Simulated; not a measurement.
```json
{"subject": "Work function of Pb(100): what the settings cost and change", "lattice_ang": [[3.5002, 0.0, 0.0], [0.0, 3.5002, 0.0], [0.0, 0.0, 32.85]], "atoms": [["Pb", 0.0, 0.0, 0.274], ["Pb", 0.5, 0.5, 0.3493], ["Pb", 0.0, 0.0, 0.4247], ["Pb", 0.5, 0.5, 0.5], ["Pb", 0.0, 0.0, 0.5753], ["Pb", 0.5, 0.5, 0.6507], ["Pb", 0.0, 0.0, 0.726]], "method": "plane-wave DFT, PBE, built-in PAW (and 8 further levels or steps)", "program": "unnamed code", "settings_of_one_run": "metal Pb, face 100, setting PBE, built-in PAW (420 eV)", "cost": "11 runs, 35 min in all on 4 threads of Arm Neoverse N1, shared host (the runs of this entry)", "notes": "The program’s warnings: xc potential rough in thin density. The ladder’s slabs use the tabulated experimental lattice constant (two decimals; a low-temperature value for the alkali metals).", "results": {"work_function_pbe_dft_paw_420_ev": "3.736 eV", "work_function_lda_dft_paw_420_ev": "4.046 eV", "work_function_rpbe_dft_paw_420_ev": "3.588 eV", "work_function_r2scan_dft_paw_500_ev": "3.800 eV", "work_function_lda_norm_conserving_762_ev": "4.050 eV", "work_function_pbe_all_layers_relaxed": "3.791 eV", "work_function_pbe_with_spin_orbit_coupling_420_ev": "3.711 eV"}}
```

[Logs are printed without paths, hosts, clocks, repeated set-up lines and the standing remarks that a program may print on its own settings, such as how far it seeks lower states.]

[Hosts, paths, dates, database ids (printed as entryN), source tags and the programs' standing remarks are cut or masked in the printed files.]

[Maps of the electrostatic potential energy from the program leave out the sawtooth potential of an applied field or a dipole correction, so their vacuum need not be flat; planar profiles and work functions include it.]
